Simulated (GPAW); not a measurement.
**Collinear magnetic orders of Fe5 on Ag4 001 with GPAW**

Wanted: the moments of Fe5 on Ag4 001 and the energy of each order that was tried.

Program: GPAW 26.7.0. Level of theory: PBE; plane waves with GPAW's PAW setups, scalar-relativistic. Results are calculated unless marked as measured.

## Step 1: The structure

The cell holds 9 atoms: 4 Ag and 5 Fe. Its edges and angles: a = 2.889 Å, b = 2.889 Å, c = 25.510 Å, α = 90.0°, β = 90.0°, γ = 90.0°. ideal sites on the substrate's mesh, layer spacings from atomic volumes, unrelaxed, 12 A of vacuum. Vacuum lies along c.

## Step 2: Run 1 (ferro +++++)

Parallel moments need no larger cell; this start tests for a ferromagnetic state only.

order1.py

```python
import json
import numpy as np
from ase import Atoms
from ase.parallel import paropen, parprint
from gpaw import GPAW

atoms = Atoms(['Ag', 'Ag', 'Ag', 'Ag', 'Fe', 'Fe', 'Fe', 'Fe', 'Fe'],
    cell=[[2.889238, 0.0, 0.0],
         [0.0, 2.889238, 0.0],
         [0.0, 0.0, 25.5097]],
    scaled_positions=[[0.0, 0.0, 0.235205],
         [0.5, 0.5, 0.315271],
         [0.0, 0.0, 0.395338],
         [0.5, 0.5, 0.475405],
         [0.0, 0.0, 0.543144],
         [0.5, 0.5, 0.598557],
         [0.0, 0.0, 0.65397],
         [0.5, 0.5, 0.709383],
         [0.0, 0.0, 0.764795]],
    pbc=True,
    magmoms=[0.0, 0.0, 0.0, 0.0, 2.6, 2.6, 2.6, 2.6, 2.6])
atoms.calc = GPAW(mode={'name': 'pw', 'ecut': 450},
    xc='PBE',
    kpts={'size': (18, 18, 1), 'gamma': True},
    occupations={'name': 'fermi-dirac', 'width': 0.05},
    convergence={'density': 1e-05, 'energy': 1e-05},
    maxiter=250,
    mixer={'name': 'pulay', 'beta': 0.03, 'nmaxold': 8, 'weight': 100},
    symmetry={'tolerance': 1e-4},
    txt='order1.txt')
e = atoms.get_potential_energy(force_consistent=True)
res = {'free_energy': e, 'energy_sigma0': atoms.get_potential_energy(), 'fermi_energy': atoms.calc.get_fermi_level()}
res['moments'] = atoms.get_magnetic_moments().tolist()
res['total'] = atoms.get_magnetic_moment()
parprint('site moments (muB):', np.round(res['moments'], 3))
parprint(f"total moment: {res['total']:.3f} muB")
parprint(f'free energy: {e:.6f} eV')
atoms.calc.write('order1.gpw')
with paropen('results.json', 'w') as f:
    json.dump(res, f)
```

Started as:

```console
$ OMP_NUM_THREADS=1 mpirun -n 4 gpaw python order1.py > order1.log
```

Numbers of over 12 decimals in the logs are rounded to 6 here.

Output:

```text
site moments (muB): [ 2.000e-03  1.000e-03 -1.000e-03  4.600e-02  2.737e+00  2.399e+00
  2.495e+00  2.398e+00  2.951e+00]
total moment: 13.162 muB
free energy: -54.074074 eV

--- order1.txt ---
Input parameters:
  mode=PW(ecut=450),
  convergence={'density': 1e-05, 'energy': 1e-05},
  kpts=MonkhorstPack(size=(18, 18, 1), gamma=True),
  maxiter=250,
  mixer=Pulay(name='pulay', nmaxold=8, beta=0.03, weight=100, sigma=0.015, g_ss=None),
  occupations=Occupations(name='fermi-dirac', width=0.05),
  symmetry=Symmetry(tolerance=0.0001),
  xc=XC(name='PBE')

Diagonalizing LCAO Hamiltonian
Converting LCAO to pw mode
   .------.
  /|      |
 * |      |
 | |      |
 | |      |
 | |      |
 | |      |
 | |      |
 | |      |
 Fe|      |
 | | Fe   |
 | |      |
 | |      |
 Fe| Fe   |
 | |      |
 | |      |
 Fe|      |
 | | Ag   |
 | |      |
 | |      |
 | |      |
 Ag|      |
 | | Ag   |
 | |      |
 | |      |
 | |      |
 Ag|      |
 | |      |
 | |      |
 | |      |
 | |      |
 | .------.
 |/      /
 *------*

Atoms  # Å, Bohr magnetons
|   | symbol |        x |        y |         z |    initial magnetic moments |
|---|--------|----------|----------|-----------|-----------------------------|
| 0 |     Ag | 0.000000 | 0.000000 |  6.000009 | ( 0.0000,  0.0000,  0.0000) |
| 1 |     Ag | 1.444619 | 1.444619 |  8.042469 | ( 0.0000,  0.0000,  0.0000) |
| 2 |     Ag | 0.000000 | 0.000000 | 10.084954 | ( 0.0000,  0.0000,  0.0000) |
| 3 |     Ag | 1.444619 | 1.444619 | 12.127439 | ( 0.0000,  0.0000,  0.0000) |
| 4 |     Fe | 0.000000 | 0.000000 | 13.855440 | ( 0.0000,  0.0000,  2.6000) |
| 5 |     Fe | 1.444619 | 1.444619 | 15.269010 | ( 0.0000,  0.0000,  2.6000) |
| 6 |     Fe | 0.000000 | 0.000000 | 16.682579 | ( 0.0000,  0.0000,  2.6000) |
| 7 |     Fe | 1.444619 | 1.444619 | 18.096148 | ( 0.0000,  0.0000,  2.6000) |
| 8 |     Fe | 0.000000 | 0.000000 | 19.509691 | ( 0.0000,  0.0000,  2.6000) |

Unit cell  # Å
| periodic |        x |        y |         z |   lengths |    angles |
|----------|----------|----------|-----------|-----------|-----------|
|      yes | 2.889238 | 0.000000 |  0.000000 |  2.889238 | 90.000000 |
|      yes | 0.000000 | 2.889238 |  0.000000 |  2.889238 | 90.000000 |
|      yes | 0.000000 | 0.000000 | 25.509700 | 25.509700 | 90.000000 |

Number of symmetries: 8

BZ-sampling:
  Number of BZ points: 324
  Number of IBZ points: 55

  Monkhorst-Pack size: [18, 18, 1]
  Monkhorst-Pack shift: [0.027778, 0.027778, 0.0]

K-points  # in reciprocal-cell coordinates
|     |                                coordinates |     weight |
|-----|--------------------------------------------|------------|
|   0 | ( -0.00000000,  -0.00000000,   0.00000000) | 0.00308642 |
|   1 | (  0.05555556,  -0.00000000,   0.00000000) | 0.01234568 |
|   2 | (  0.05555556,   0.05555556,   0.00000000) | 0.01234568 |
|   3 | (  0.11111111,  -0.00000000,   0.00000000) | 0.01234568 |
|   4 | (  0.11111111,   0.05555556,   0.00000000) | 0.02469136 |
|   5 | (  0.11111111,   0.11111111,   0.00000000) | 0.01234568 |
|   6 | (  0.16666667,  -0.00000000,   0.00000000) | 0.01234568 |
|   7 | (  0.16666667,   0.05555556,   0.00000000) | 0.02469136 |
|   8 | (  0.16666667,   0.11111111,   0.00000000) | 0.02469136 |
|   9 | (  0.16666667,   0.16666667,   0.00000000) | 0.01234568 |
| ... |                                            |            |
|  54 | (  0.50000000,   0.50000000,   0.00000000) | 0.00308642 |

Plane wave coefficients: 4652
Cutoff: 450.000000 eV

Spin-components: 2 (collinear spins)
Bands:           77
Projectors:      54
Spin-degeneracy: 1
Datatype:        complex128

Parallelization:
  kpt:    4
  domain: 1
  band:   1

Density:
  Valence electrons: 108.0
  Components: 2
  Grid points: [ 15  15 125]
  Charge: 0.0  # |e|

Potential:
  Grid points: [ 15  15 125]

species:
  Ag:
    name:    Silver
    Z:       47.0
    valence: 17
    core:    30
    charge:  0.0  # [|e|]
    compensation charges:
      type: gauss
      rc: 0.40  # [Å]
      lmax: 2
    cutoffs:
      filter: 2.35  # [Å]
      core: 2.19  # [Å]
    projectors
    | kind |    occ | energy [eV] | rcut [Å] |
    |------|--------|-------------|----------|
    |   5s |  1.000 |      -4.401 |    1.286 |
    |   4p |  6.000 |     -58.577 |    1.328 |
    |   5p |  0.000 |      -0.738 |    1.328 |
    |   4d | 10.000 |      -7.446 |    1.180 |
    |    s |        |      22.811 |    1.286 |
    |    d |        |      19.766 |    1.180 |

    Using partial waves for Ag as LCAO basis

  Fe:
    name:    Iron
    Z:       26.0
    valence: 8
    core:    18
    charge:  0.0  # [|e|]
    compensation charges:
      type: gauss
      rc: 0.33  # [Å]
      lmax: 2
    cutoffs:
      filter: 2.06  # [Å]
      core: 2.67  # [Å]
    projectors
    | kind |    occ | energy [eV] | rcut [Å] |
    |------|--------|-------------|----------|
    |   4s |  2.000 |      -5.291 |    1.164 |
    |   4p |  0.000 |      -1.326 |    1.058 |
    |   3d |  6.000 |      -7.505 |    1.058 |
    |    s |        |      21.920 |    1.164 |
    |    p |        |      25.885 |    1.058 |
    |    d |        |      19.706 |    1.058 |

    Using partial waves for Fe as LCAO basis

Reference energy: -751488.578415  # eV

eigensolver:
  PPCG
  Converge bands: occupied
  niter=2

density mixing:
  Pulay-Mixer
  Linear mixing parameters: 0.03
  Old densities: 8
  Fourier metric: weight=100, sigma=0.015

occupation numbers:
  Fermi-Dirac:
    width: 0.0500  # eV

poisson solver:
  ecut: 3600.000000  # eV

xc functional:
  name: PBE with 2 nearest neighbor stencil

convergence criteria:
- Maximum integral of absolute [dens]ity change: 1e-05 electrons / valence electron
- Maximum [total energy] change in last 3 cyles: 1e-05 eV / valence electron
- Maximum integral of absolute [eigenst]ate change: 4e-08 eV^2 / valence electron
maximum number of iterations: 250

SCF iterations
|iter     |      energy | eigst |  dens |  magmom |
|---------|-------------|-------|-------|---------|
|iter:   1|       0s |  -89.333392 | +0.14 |       | +13.0172|
|iter:   2|      16s | -495.499627 | +1.59 | -0.40 | +12.6871|
|iter:   3|      32s |  -83.245979 | +0.90 | -0.21 | +12.5511|
|iter:   4|      48s |  -59.384721 | +0.55 | -0.68 | +12.5636|
|iter:   5|      64s |  -55.807078 | -0.75 | -1.01 | +12.5889|
|iter:   6|      80s |  -54.972623 | -2.10 | -1.15 | +12.5942|
|iter:   7|      96s |  -54.439649 | -1.92 | -1.22 | +12.6389|
|iter:   8|     112s |  -54.352207 | -2.26 | -1.30 | +12.6412|
|iter:   9|     128s |  -54.113631 | -3.01 | -1.38 | +12.6350|
|iter:  10|     143s |  -53.693061 | -2.85 | -1.41 | +12.6230|
[... 35 iterations left out ...]
|iter:  46|     684s |  -54.046397c| -7.89c| -4.18 | +13.1597|
|iter:  47|     695s |  -54.046403c| -7.68c| -4.22 | +13.1610|
|iter:  48|     703s |  -54.046404c| -8.05c| -4.29 | +13.1613|
|iter:  49|     710s |  -54.046405c| -7.85c| -4.33 | +13.1617|
|iter:  50|     718s |  -54.046407c| -8.10c| -4.43 | +13.1622|
|iter:  51|     726s |  -54.046409c| -8.23c| -4.55 | +13.1627|
|iter:  52|     734s |  -54.046410c| -8.45c| -4.67 | +13.1630|
|iter:  53|     742s |  -54.046407c| -8.04c| -4.74 | +13.1625|
|iter:  54|     750s |  -54.046406c| -8.41c| -4.95 | +13.1623|
|iter:  55|     757s |  -54.046406c| -8.68c| -5.09c| +13.1623|

Converged in 55 steps
Energy contributions relative to reference atoms: (reference = -751488.578415)

Energy contributions:
  Kinetic:          39.566279
  Coulomb:         -37.247452
  Zero:              1.426301
  External:          0.000000
  Xc:              -57.763866
  Entropy:          -0.055335
  Spinorbit:         0.000000
  ----------------------------
  Free energy:     -54.074074
  Extrapolated:    -54.046406

dipole moment: (-39.146059, -39.146059, 0.054568)  # |e|*Ang

Total magnetic moment: (0.000000, 0.000000, 13.162310)

Local magnetic moments
|        x |        y |         z |
|----------|----------|-----------|
| 0.000000 | 0.000000 |  0.001730 |  # Ag   0
| 0.000000 | 0.000000 |  0.001243 |  # Ag   1
| 0.000000 | 0.000000 | -0.000571 |  # Ag   2
| 0.000000 | 0.000000 |  0.045601 |  # Ag   3
| 0.000000 | 0.000000 |  2.737435 |  # Fe   4
| 0.000000 | 0.000000 |  2.399448 |  # Fe   5
| 0.000000 | 0.000000 |  2.495474 |  # Fe   6
| 0.000000 | 0.000000 |  2.397571 |  # Fe   7
| 0.000000 | 0.000000 |  2.950910 |  # Fe   8

Fermi level: 3.864
Eigenvalues  # (at kpt = [-0.000, -0.000, 0.000])
| band index |      eig [eV] | occ [0-1] |      eig [eV] | occ [0-1] |
|------------|---------------|-----------|---------------|-----------|
|          0 |       -52.037 |     1.000 |       -51.979 |     1.000 |
|        ... |               |           |               |           |
|         48 |         1.703 |     1.000 |         4.039 |     0.029 |
|         49 |         1.741 |     1.000 |         4.137 |     0.004 |
|         50 |         1.741 |     1.000 |         4.154 |     0.003 |
|         51 |         1.801 |     1.000 |         4.154 |     0.003 |
|         52 |         1.845 |     1.000 |         4.234 |     0.001 |
|         53 |         2.319 |     1.000 |         4.448 |     0.000 |
|         54 |         2.477 |     1.000 |         4.911 |     0.000 |
|         55 |         2.512 |     1.000 |         4.944 |     0.000 |
|         56 |         2.512 |     1.000 |         4.944 |     0.000 |
|         57 |         2.618 |     1.000 |         5.222 |     0.000 |
|         58 |         2.996 |     1.000 |         5.360 |     0.000 |
|         59 |         3.088 |     1.000 |         5.615 |     0.000 |
|         60 |         3.399 |     1.000 |         5.780 |     0.000 |
|         61 |         3.399 |     1.000 |         5.866 |     0.000 |
|         62 |         3.634 |     0.990 |         5.866 |     0.000 |
|        ... |               |           |               |           |
|         76 |        15.821 |     0.000 |        16.127 |     0.000 |

No gap
No difference between direct/indirect transitions
```

Wall time 13 min (4 MPI ranks of Arm Neoverse V2, shared host); peak memory 1.6 GiB; 52 min of CPU time.

Spin moment in the augmentation sphere by atom:

```tsv
atom	spin moment in the augmentation sphere (μB)
Ag1	0.00
Ag2	0.00
Ag3	0.00
Ag4	0.05
Fe5	2.74
Fe6	2.40
Fe7	2.50
Fe8	2.40
Fe9	2.95
```

Read from the output:

| Quantity | Value |
| --- | --- |
| magnetization | 13.16 μB |
| final state | ferromagnetic |

After 55 cycles the largest moment stands at 2.95 μB.

[end of part 1 of 2]

[Logs and program files are shortened in this print: banners, set-up blocks, solver, clock and traceback lines can be left out without a mark of their own.]

[Logs are printed without paths, hosts, clocks, repeated set-up lines and the standing remarks that a program may print on its own settings, such as how far it seeks lower states.]

[Hosts, paths, dates, database ids (printed as entryN), source tags and the programs' standing remarks are cut or masked in the printed files.]

[Where a cell is said to come from a database of computed structures, the database is the Materials Project.]
